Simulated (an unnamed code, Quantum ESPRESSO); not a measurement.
# Conductance against width: vacuum gaps between two Mo(110) faces, part 4 of 6

How fast does transmission decay with width? The series: vacuum gaps between two Mo(110) faces.

Quantum ESPRESSO 7.5; plane-wave DFT, PBE, PseudoDojo norm-conserving pseudopotentials; cross-check by the unnamed code with PAW datasets.

So far. Step 6 (The open system, 4 Å): T goes from 0.523 to 0.208, a factor of 2.5. Step 7 (Cross-check with the unnamed code, 4 Å): the unnamed code finds T = 0.211 against pwcond's 0.208.

**8. Ground state, 5 Å**

Level of this step: plane-wave DFT, PBE, PseudoDojo norm-conserving pseudopotentials (Quantum ESPRESSO 7.5).

The input, j2.scf.in:

```
&control
  prefix = 'j2.scf'
  outdir = './out'
  pseudo_dir = './pseudo'
  calculation = 'scf'
  tprnfor = .true.
/
&system
  ibrav = 0
  nat = 16
  ntyp = 1
  ecutwfc = 72
  ecutrho = 288
  occupations = 'smearing'
  smearing = 'mv'
  degauss = 0.01
/
&electrons
  conv_thr = 1e-07
  mixing_beta = 0.25
  electron_maxstep = 120
  mixing_mode = 'local-TF'
/
ATOMIC_SPECIES
  Mo  95.9500  Mo.dojo-sr-pbe-0.4.1-standard.upf
CELL_PARAMETERS angstrom
  3.16000000000000 0.00000000000000 0.00000000000000
  1.58000000000000 2.23445742854949 0.00000000000000
  0.00000000000000 0.00000000000000 38.51686142824235
ATOMIC_POSITIONS crystal
  Mo  0.000000000000 0.000000000000 0.000000000000
  Mo  0.500000000000 0.000000000000 0.058012448203
  Mo  0.000000000000 0.000000000000 0.116024896406
  Mo  0.500000000000 0.000000000000 0.174037344609
  Mo  0.000000000000 0.000000000000 0.232049792812
  Mo  0.500000000000 0.000000000000 0.290062241015
  Mo  0.000000000000 0.000000000000 0.348074689218
  Mo  0.500000000000 0.000000000000 0.406087137421
  Mo  0.000000000000 0.000000000000 0.535900414376
  Mo  0.500000000000 0.000000000000 0.593912862579
  Mo  0.000000000000 0.000000000000 0.651925310782
  Mo  0.500000000000 0.000000000000 0.709937758985
  Mo  0.000000000000 0.000000000000 0.767950207188
  Mo  0.500000000000 0.000000000000 0.825962655391
  Mo  0.000000000000 0.000000000000 0.883975103594
  Mo  0.500000000000 0.000000000000 0.941987551797
K_POINTS automatic
  9 11 1 0 0 0
```

Started as:

```
$ OMP_NUM_THREADS=1 mpirun -n 8 pw.x -nk 4 -in j2.scf.in > j2.scf.out
```

Numbers of over 12 decimals in the logs are rounded to 6 here.

Log:

```text
[banner, memory and clock lines left out]
Program PWSCF v.7.5 starts
[...]
Message from routine setup:
[...]
number of electrons       =       224.00
     number of Kohn-Sham states=          134
     kinetic-energy cutoff     =      72.0000  Ry
     charge density cutoff     =     288.0000  Ry
[...]
number of k points=    50  Marzari-Vanderbilt smearing, width (Ry)=  0.0100
[...]
Dense  grid:   151167 G-vectors     FFT dimensions: (  36,  27, 400)
[...]
Starting wfcs are  160 randomized atomic wfcs
[...]
estimated scf accuracy    <       9.28707441 Ry
[...]
estimated scf accuracy    <       3.34461139 Ry
[...]
estimated scf accuracy    <       0.71547297 Ry
[...]
estimated scf accuracy    <       0.28445085 Ry
[...]
estimated scf accuracy    <       0.03948664 Ry
[...]
estimated scf accuracy    <       0.00797883 Ry
[...]
estimated scf accuracy    <       0.00214388 Ry
[...]
estimated scf accuracy    <       0.00582908 Ry
[...]
estimated scf accuracy    <       0.00010377 Ry
[...]
estimated scf accuracy    <       0.00026017 Ry
[...]
estimated scf accuracy    <       0.00004668 Ry
[...]
estimated scf accuracy    <       0.00000240 Ry
[...]
estimated scf accuracy    <       0.00000050 Ry
[...]
estimated scf accuracy    <       0.00000048 Ry
[...]
the Fermi energy is    19.3087 ev
!    total energy              =   -2248.71731499 Ry
     estimated scf accuracy    <       0.00000002 Ry
     smearing contrib. (-TS)   =      -0.00021849 Ry
     internal energy E=F+TS    =   -2248.71709651 Ry
[...]
one-electron contribution =   -1909.58427622 Ry
     hartree contribution      =    1079.18616192 Ry
     xc contribution           =    -329.62172398 Ry
     ewald contribution        =   -1088.69725823 Ry
     convergence has been achieved in  15 iterations
[...]
Total force =     0.042405     Total SCF correction =     0.000903
[...]
```

Numbers from this step:

| Item | Value |
| --- | --- |
| free energy | -30595.3577 eV |
| Fermi energy | 19.31 eV |

**9. The open system, 5 Å**

The input, j2.cond.in:

```
&inputcond
  outdir = './out'
  prefixt = 'j2.scf'
  tran_file = 'j2.cond.dat'
  bdl = 1.4142135633
  bds = 12.1888801994
  ikind = 1
  ewind = 4.0
  epsproj = 1e-05
  nz1 = 7
  energy0 = 0.4
  denergy = -0.4
/
73
  0.00000000 0.00000000 0.00390625
  0.00000000 0.06250000 0.00781250
  0.00000000 0.12500000 0.00781250
  0.00000000 0.18750000 0.00781250
  0.00000000 0.25000000 0.00781250
  0.00000000 0.31250000 0.00781250
  0.00000000 0.37500000 0.00781250
  0.00000000 0.43750000 0.00781250
  0.00000000 0.50000000 0.00390625
  0.06250000 0.00000000 0.01562500
  0.06250000 0.12500000 0.01562500
  0.06250000 0.18750000 0.01562500
  0.06250000 0.25000000 0.01562500
  0.06250000 0.31250000 0.01562500
  0.06250000 0.37500000 0.01562500
  0.06250000 0.43750000 0.01562500
  0.06250000 0.50000000 0.01562500
  0.12500000 0.00000000 0.01562500
  0.12500000 0.06250000 0.00781250
  0.12500000 0.18750000 0.01562500
  0.12500000 0.25000000 0.01562500
  0.12500000 0.31250000 0.01562500
  0.12500000 0.37500000 0.01562500
  0.12500000 0.43750000 0.01562500
  0.12500000 0.50000000 0.01562500
  0.12500000 0.56250000 0.00781250
  0.18750000 0.00000000 0.01562500
  0.18750000 0.06250000 0.01562500
  0.18750000 0.25000000 0.01562500
  0.18750000 0.31250000 0.01562500
  0.18750000 0.37500000 0.01562500
  0.18750000 0.43750000 0.01562500
  0.18750000 0.50000000 0.01562500
  0.18750000 0.56250000 0.01562500
  0.25000000 0.00000000 0.01562500
  0.25000000 0.06250000 0.01562500
  0.25000000 0.12500000 0.00781250
  0.25000000 0.31250000 0.01562500
  0.25000000 0.37500000 0.01562500
  0.25000000 0.43750000 0.01562500
  0.25000000 0.50000000 0.01562500
  0.25000000 0.56250000 0.01562500
  0.25000000 0.62500000 0.00781250
  0.31250000 0.00000000 0.01562500
  0.31250000 0.06250000 0.01562500
  0.31250000 0.12500000 0.01562500
  0.31250000 0.37500000 0.01562500
  0.31250000 0.43750000 0.01562500
  0.31250000 0.50000000 0.01562500
  0.31250000 0.56250000 0.01562500
  0.31250000 0.62500000 0.01562500
  0.37500000 0.00000000 0.01562500
  0.37500000 0.06250000 0.01562500
  0.37500000 0.12500000 0.01562500
  0.37500000 0.18750000 0.00781250
  0.37500000 0.43750000 0.01562500
  0.37500000 0.50000000 0.01562500
  0.37500000 0.56250000 0.01562500
  0.37500000 0.62500000 0.01562500
  0.37500000 0.68750000 0.00781250
  0.43750000 0.00000000 0.01562500
  0.43750000 0.06250000 0.01562500
  0.43750000 0.12500000 0.01562500
  0.43750000 0.18750000 0.01562500
  0.43750000 0.50000000 0.01562500
  0.43750000 0.56250000 0.01562500
  0.43750000 0.62500000 0.01562500
  0.43750000 0.68750000 0.01562500
  0.50000000 0.00000000 0.00781250
  0.50000000 0.06250000 0.01562500
  0.50000000 0.12500000 0.01562500
  0.50000000 0.18750000 0.01562500
  0.50000000 0.25000000 0.00781250
3
```

Started as:

```
$ OMP_NUM_THREADS=1 mpirun -n 8 pwcond.x -in j2.cond.in > j2.cond.out
```

Log:

```text
[banner, memory and clock lines left out]
Program PWCOND v.7.5 starts
[citation notice left out]

[...]
./out/j2.scf.save/

     IMPORTANT: XC functional enforced from input :
     Exchange-correlation= PBE
                           (   1   4   3   4   0   0   0)
     Any further DFT definition will be discarded
     Please, verify this is what you really want

     Reading collected, re-writing distributed wavefunctions

===== INPUT FILE containing all the regions =====

     GEOMETRY:

     lattice parameter (alat)  =       5.9715  a.u.
[...]
---  E-Ef =   -0.4000000  k =    0.5000000   0.2500000
---  ie =          3  ik =         73
 Nchannels of the left tip =            1
 Right moving states:
   k1(2pi/a)   k2(2pi/a)   E-Ef (eV)
   0.1180476   0.0000000  -0.4000000
 Left moving states:
   k1(2pi/a)   k2(2pi/a)   E-Ef (eV)
  -0.1180476   0.0000000  -0.4000000

 to transmit
 Band j to band i transmissions and reflections:
    j         i     |T_ij|^2    |R_ij|^2

    1 -->     1     0.00052     0.99948
   Total T_j, R_j =    0.00052  0.99948

E-Ef(ev), T(x2 spins) =   -0.4000000   0.0010325
   T_tot     0.40000      0.42441E+00
   T_tot     0.00000      0.37282E+00
   T_tot    -0.40000      0.25890E+00

[...]
```

Read from the output:

- lead channels at the Fermi level, one spin: 1.078
- transmission at the Fermi level, one spin: 0.1864
- conductance: 0.1864 G₀

Per spin; mean over the k mesh across the current. The transmission, zone mean by energy, zero at the Fermi level:

```tsv
energy (eV)	transmission, zone mean
-0.400	0.129
0.000	0.186
0.400	0.212
```

At 0.000 eV; k in fractions of b1, b2. Transmission by k point, the first 40 of 73 rows:

```tsv
k1	k2	weight	t	channels
0	0	0.003906	0.978	2
0	0.0625	0.007812	0.9857	2
0	0.125	0.007812	0.8008	3
0	0.1875	0.007812	0.6238	4
0	0.25	0.007812	0.2996	2
0	0.3125	0.007812	0.6111	3
0	0.375	0.007812	0.00314	2
0	0.4375	0.007812	0.009644	2
0	0.5	0.003906	0.003488	2
0.0625	0	0.01562	0.9971	2
0.0625	0.125	0.01562	0.2821	1
0.0625	0.1875	0.01562	0.8049	3
0.0625	0.25	0.01562	0.5438	2
0.0625	0.3125	0.01562	0.2463	2
0.0625	0.375	0.01562	0.02935	1
0.0625	0.4375	0.01562	0.0144	2
0.0625	0.5	0.01562	0.00451	2
0.125	0	0.01562	0.5718	2
0.125	0.0625	0.007812	0.9984	2
0.125	0.1875	0.01562	0.7691	1
0.125	0.25	0.01562	0.1231	2
0.125	0.3125	0.01562	0.5458	2
0.125	0.375	0.01562	0	0
0.125	0.4375	0.01562	2.96e-4	1
0.125	0.5	0.01562	0.004683	2
0.125	0.5625	0.007812	0.003513	2
0.1875	0	0.01562	0.9819	1
0.1875	0.0625	0.01562	0.4086	1
0.1875	0.25	0.01562	0	0
0.1875	0.3125	0.01562	0	0
0.1875	0.375	0.01562	0	0
0.1875	0.4375	0.01562	0	0
0.1875	0.5	0.01562	0.002987	1
0.1875	0.5625	0.01562	0.002734	1
0.25	0	0.01562	0	0
0.25	0.0625	0.01562	0.9991	1
0.25	0.125	0.007812	0.9877	1
0.25	0.3125	0.01562	0	0
0.25	0.375	0.01562	0	0
0.25	0.4375	0.01562	0	0
```

The run is unpolarised; a magnetic state was not tried, may lie lower and would change T.

T goes from 0.208 to 0.186, a factor of 1.1.

**10. Cross-check with the unnamed code, 5 Å**

Level of this step: plane-wave DFT, PBE, unnamed-code PAW (unnamed code).

The input, input.yaml:

```yaml
crystal:
  lattice:
    - [3.16, 0.0, 0.0]
    - [1.58, 2.2344574285, 0.0]
    - [0.0, 0.0, 38.5168614282]
  atoms:
    - { symbol: Mo, position: [0.0, 0.0, 0.0] }
    - { symbol: Mo, position: [0.5, 0.0, 0.0580124482] }
    - { symbol: Mo, position: [0.0, 0.0, 0.1160248964] }
    - { symbol: Mo, position: [0.5, 0.0, 0.1740373446] }
    - { symbol: Mo, position: [0.0, 0.0, 0.2320497928] }
    - { symbol: Mo, position: [0.5, 0.0, 0.290062241] }
    - { symbol: Mo, position: [0.0, 0.0, 0.3480746892] }
    - { symbol: Mo, position: [0.5, 0.0, 0.4060871374] }
    - { symbol: Mo, position: [0.0, 0.0, 0.5359004144] }
    - { symbol: Mo, position: [0.5, 0.0, 0.5939128626] }
    - { symbol: Mo, position: [0.0, 0.0, 0.6519253108] }
    - { symbol: Mo, position: [0.5, 0.0, 0.709937759] }
    - { symbol: Mo, position: [0.0, 0.0, 0.7679502072] }
    - { symbol: Mo, position: [0.5, 0.0, 0.8259626554] }
    - { symbol: Mo, position: [0.0, 0.0, 0.8839751036] }
    - { symbol: Mo, position: [0.5, 0.0, 0.9419875518] }
kpoints:
  mp_grid: { grid: [9, 11, 1] }
hamiltonian:
  xc: pbe
scf:
  occupations: { method: fermi_dirac, width: 0.1 }
  convergence: { dr2_threshold: 1.0e-08 }
output:
  transmission: { leads: [[0, 2]], e_range: [-0.4, 0.4], de: 0.4, kmesh: [16, 16] }
  write_potential: true
  write_density: true
  volumetric_format: npy
```

Started as:

```
$ dft run input.yaml --threads 8 --pin off --max-ram 16384MiB --backend cpu --events-out ev --progress --plain --runs-dir out
```

Log:

```text
[...]
Crystal: 16 atoms, lattice volume = 271.963 Å³
Basis set: ecut = 420 eV, 5411 PW (Γ)
Bands: 135, of which v1, the nominal top of the filled ones, is band 112 counted from 1 (111 counted from 0)
Symmetry: 4 space group operations
k-points: 50 of 99
[...]
k-point 49: bands = [... 108 lower, 19.4376, 19.4891, 19.7528, 19.8075, 19.8622, 19.8819, 19.9119, 19.9792, ... 42 higher]
--- Transmission ---
  basis      : 63 plane waves across, 68 finite elements along
  points     : 130, standing for a mesh of 16 x 16
[...]
channels       : 1.078125e0 a spin
[...]
slowest decay  : 0.0870 /Å at (0.5000, 0.3750)
  junction   : crystal 0 to crystal 0, -0.42 to 33.63 Å
    transmission   : 1.866044e-1 a spin
[...]
[key lines of the parts left out:]
SCF converged after 9 iterations
Free energy (F): -79294.034552 eV
Fermi energy:    19.066617 eV
```

Elapsed: 84 s, on 8 threads; peak memory 2.6 GiB; 8.9 min of CPU time.

Read from the output:

* free energy: -79294.0346 eV
* energy at zero smearing: -79293.8364 eV
* smearing term TS: 0.3963 eV
* Fermi energy: 19.07 eV
* transmission at the Fermi level, one spin: 0.1866

Per spin; mean over the k mesh across the current. The transmission, zone mean by energy, zero at the Fermi level:

```tsv
energy (eV)	transmission, zone mean
-0.400	0.129
0.000	0.187
0.400	0.213
```

The unnamed code finds T = 0.187 against pwcond's 0.186.

**11. SCF with pw.x, 6 Å**

Level of this step: plane-wave DFT, PBE, PseudoDojo norm-conserving pseudopotentials (Quantum ESPRESSO 7.5).

The input, j3.scf.in:

```
&control
  prefix = 'j3.scf'
  outdir = './out'
  pseudo_dir = './pseudo'
  calculation = 'scf'
  tprnfor = .true.
/
&system
  ibrav = 0
  nat = 16
  ntyp = 1
  ecutwfc = 72
  ecutrho = 288
  occupations = 'smearing'
  smearing = 'mv'
  degauss = 0.01
/
&electrons
  conv_thr = 1e-07
  mixing_beta = 0.25
  electron_maxstep = 120
  mixing_mode = 'local-TF'
/
ATOMIC_SPECIES
  Mo  95.9500  Mo.dojo-sr-pbe-0.4.1-standard.upf
CELL_PARAMETERS angstrom
  3.16000000000000 0.00000000000000 0.00000000000000
  1.58000000000000 2.23445742854949 0.00000000000000
  0.00000000000000 0.00000000000000 39.51686142824235
ATOMIC_POSITIONS crystal
  Mo  0.000000000000 0.000000000000 0.000000000000
  Mo  0.500000000000 0.000000000000 0.056544405294
  Mo  0.000000000000 0.000000000000 0.113088810588
  Mo  0.500000000000 0.000000000000 0.169633215882
  Mo  0.000000000000 0.000000000000 0.226177621176
  Mo  0.500000000000 0.000000000000 0.282722026471
  Mo  0.000000000000 0.000000000000 0.339266431765
  Mo  0.500000000000 0.000000000000 0.395810837059
  Mo  0.000000000000 0.000000000000 0.547644757647
  Mo  0.500000000000 0.000000000000 0.604189162941
  Mo  0.000000000000 0.000000000000 0.660733568235
  Mo  0.500000000000 0.000000000000 0.717277973529
  Mo  0.000000000000 0.000000000000 0.773822378824
  Mo  0.500000000000 0.000000000000 0.830366784118
  Mo  0.000000000000 0.000000000000 0.886911189412
  Mo  0.500000000000 0.000000000000 0.943455594706
K_POINTS automatic
  9 11 1 0 0 0
```

Started as:

```
$ OMP_NUM_THREADS=1 mpirun -n 8 pw.x -nk 4 -in j3.scf.in > j3.scf.out
```

Log:

```text
[banner, memory and clock lines left out]
Program PWSCF v.7.5 starts
[...]
Message from routine setup:
[...]
number of electrons       =       224.00
     number of Kohn-Sham states=          134
     kinetic-energy cutoff     =      72.0000  Ry
     charge density cutoff     =     288.0000  Ry
[...]
number of k points=    50  Marzari-Vanderbilt smearing, width (Ry)=  0.0100
[...]
Dense  grid:   155141 G-vectors     FFT dimensions: (  36,  27, 405)
[...]
Starting wfcs are  160 randomized atomic wfcs
[...]
estimated scf accuracy    <       9.66061273 Ry
[...]
estimated scf accuracy    <       3.72310728 Ry
[...]
estimated scf accuracy    <       0.68271361 Ry
[...]
estimated scf accuracy    <       0.37719180 Ry
[...]
estimated scf accuracy    <       0.12805151 Ry
[...]
estimated scf accuracy    <       0.05622033 Ry
[...]
estimated scf accuracy    <       0.00645911 Ry
[...]
estimated scf accuracy    <       0.00071179 Ry
[...]
estimated scf accuracy    <       0.00143507 Ry
[...]
estimated scf accuracy    <       0.00052276 Ry
[...]
estimated scf accuracy    <       0.00018492 Ry
[...]
estimated scf accuracy    <       0.00003967 Ry
[...]
estimated scf accuracy    <       0.00000218 Ry
[...]
estimated scf accuracy    <       0.00000047 Ry
[...]
estimated scf accuracy    <       0.00000099 Ry
[...]
the Fermi energy is    18.7092 ev
!    total energy              =   -2248.71099246 Ry
     estimated scf accuracy    <       0.00000009 Ry
     smearing contrib. (-TS)   =      -0.00016884 Ry
     internal energy E=F+TS    =   -2248.71082362 Ry
[...]
one-electron contribution =   -3187.64178746 Ry
     hartree contribution      =    1713.28860132 Ry
     xc contribution           =    -329.62446014 Ry
     ewald contribution        =    -444.73317734 Ry
     convergence has been achieved in  16 iterations
[...]
Total force =     0.049432     Total SCF correction =     0.002299
[...]
```

Read from the output:

| Item | Value |
| --- | --- |
| free energy | -30595.2717 eV |
| Fermi energy | 18.71 eV |

**12. The open system, 6 Å**

j3.cond.in, as its differences from the input of step 9:

```diff
@@ -2,6 +2,6 @@
   outdir = './out'
-  prefixt = 'j2.scf'
-  tran_file = 'j2.cond.dat'
+  prefixt = 'j3.scf'
+  tran_file = 'j3.cond.dat'
   bdl = 1.4142135633
-  bds = 12.1888801994
+  bds = 12.5053358956
   ikind = 1
```

Started as:

```
$ OMP_NUM_THREADS=1 mpirun -n 8 pwcond.x -in j3.cond.in > j3.cond.out
```

Log:

```text
[banner, memory and clock lines left out]
Program PWCOND v.7.5 starts
[citation notice left out]

[...]
./out/j3.scf.save/

     IMPORTANT: XC functional enforced from input :
     Exchange-correlation= PBE
                           (   1   4   3   4   0   0   0)
     Any further DFT definition will be discarded
     Please, verify this is what you really want

     Reading collected, re-writing distributed wavefunctions

===== INPUT FILE containing all the regions =====

     GEOMETRY:

     lattice parameter (alat)  =       5.9715  a.u.
[...]
---  E-Ef =   -0.4000000  k =    0.5000000   0.2500000
---  ie =          3  ik =         73
 Nchannels of the left tip =            1
 Right moving states:
   k1(2pi/a)   k2(2pi/a)   E-Ef (eV)
   0.1182126   0.0000000  -0.4000000
 Left moving states:
   k1(2pi/a)   k2(2pi/a)   E-Ef (eV)
  -0.1182126   0.0000000  -0.4000000

 to transmit
 Band j to band i transmissions and reflections:
    j         i     |T_ij|^2    |R_ij|^2

    1 -->     1     0.00001     0.99999
   Total T_j, R_j =    0.00001  0.99999

E-Ef(ev), T(x2 spins) =   -0.4000000   0.0000226
   T_tot     0.40000      0.15226E+00
   T_tot     0.00000      0.22701E+00
   T_tot    -0.40000      0.10350E+00

[...]
```

Numbers from this step:

```
transmission at the Fermi level, one spin : 0.1135
conductance                               : 0.1135 G₀
```

Per spin; mean over the k mesh across the current. Table of transmission, zone mean by energy, zero at the Fermi level:

```tsv
energy (eV)	transmission, zone mean
-0.400	0.0518
0.000	0.114
0.400	0.0761
```

The run is unpolarised; a magnetic state was not tried, may lie lower and would change T.

T goes from 0.186 to 0.114, a factor of 1.6.

**13. Cross-check with the unnamed code, 6 Å**

Level of this step: plane-wave DFT, PBE, unnamed-code PAW (unnamed code).

The input, input.yaml:

```yaml
crystal:
  lattice:
    - [3.16, 0.0, 0.0]
    - [1.58, 2.2344574285, 0.0]
    - [0.0, 0.0, 39.5168614282]
  atoms:
    - { symbol: Mo, position: [0.0, 0.0, 0.0] }
    - { symbol: Mo, position: [0.5, 0.0, 0.0565444053] }
    - { symbol: Mo, position: [0.0, 0.0, 0.1130888106] }
    - { symbol: Mo, position: [0.5, 0.0, 0.1696332159] }
    - { symbol: Mo, position: [0.0, 0.0, 0.2261776212] }
    - { symbol: Mo, position: [0.5, 0.0, 0.2827220265] }
    - { symbol: Mo, position: [0.0, 0.0, 0.3392664318] }
    - { symbol: Mo, position: [0.5, 0.0, 0.3958108371] }
    - { symbol: Mo, position: [0.0, 0.0, 0.5476447576] }
    - { symbol: Mo, position: [0.5, 0.0, 0.6041891629] }
    - { symbol: Mo, position: [0.0, 0.0, 0.6607335682] }
    - { symbol: Mo, position: [0.5, 0.0, 0.7172779735] }
    - { symbol: Mo, position: [0.0, 0.0, 0.7738223788] }
    - { symbol: Mo, position: [0.5, 0.0, 0.8303667841] }
    - { symbol: Mo, position: [0.0, 0.0, 0.8869111894] }
    - { symbol: Mo, position: [0.5, 0.0, 0.9434555947] }
kpoints:
  mp_grid: { grid: [9, 11, 1] }
hamiltonian:
  xc: pbe
scf:
  occupations: { method: fermi_dirac, width: 0.1 }
  convergence: { dr2_threshold: 1.0e-08 }
output:
  transmission: { leads: [[0, 2]], e_range: [-0.4, 0.4], de: 0.4, kmesh: [16, 16] }
  write_potential: true
  write_density: true
  volumetric_format: npy
  elf: true
```

Started as:

```
$ dft run input.yaml --threads 8 --pin off --max-ram 16384MiB --backend cpu --events-out ev --progress --plain --runs-dir out
```

Log:

```text
[...]
Crystal: 16 atoms, lattice volume = 279.024 Å³
Basis set: ecut = 420 eV, 5551 PW (Γ)
Bands: 135, of which v1, the nominal top of the filled ones, is band 112 counted from 1 (111 counted from 0)
Symmetry: 4 space group operations
k-points: 50 of 99
[...]
k-point 49: bands = [... 108 lower, 18.8380, 18.8912, 19.1792, 19.2116, 19.2687, 19.2875, 19.3240, 19.3822, ... 42 higher]
--- Transmission ---
  basis      : 63 plane waves across, 68 finite elements along
  points     : 130, standing for a mesh of 16 x 16
[...]
channels       : 1.078125e0 a spin
[...]
slowest decay  : 0.0866 /Å at (0.5000, 0.3750)
  junction   : crystal 0 to crystal 0, -0.42 to 34.63 Å
    transmission   : 1.135469e-1 a spin
[...]
[key lines of the parts left out:]
SCF converged after 9 iterations
Free energy (F): -79293.950310 eV
Fermi energy:    18.473068 eV
```

Elapsed: 90 s, on 8 threads; peak memory 2.7 GiB.

Numbers from this step:

- free energy: -79293.9503 eV
- energy at zero smearing: -79293.7492 eV
- smearing term TS: 0.4021 eV
- Fermi energy: 18.47 eV
- step of the lead's Hamiltonian over a period: 2.6 meV

Per spin; mean over the k mesh across the current. Table of transmission, zone mean by energy, zero at the Fermi level:

```tsv
energy (eV)	transmission, zone mean
-0.400	0.0522
0.000	0.114
0.400	0.0769
```

The unnamed code finds T = 0.114 against pwcond's 0.114.

(Continued in part 5 of 6.)

[Logs are printed without paths, hosts, clocks, repeated set-up lines and the standing remarks that a program may print on its own settings, such as how far it seeks lower states.]

[Hosts, paths, dates, database ids (printed as entryN), source tags and the programs' standing remarks are cut or masked in the printed files.]

[Maps of the electrostatic potential energy from the unnamed code leave out the sawtooth potential of an applied field or a dipole correction, so their vacuum need not be flat; planar profiles and work functions include it.]
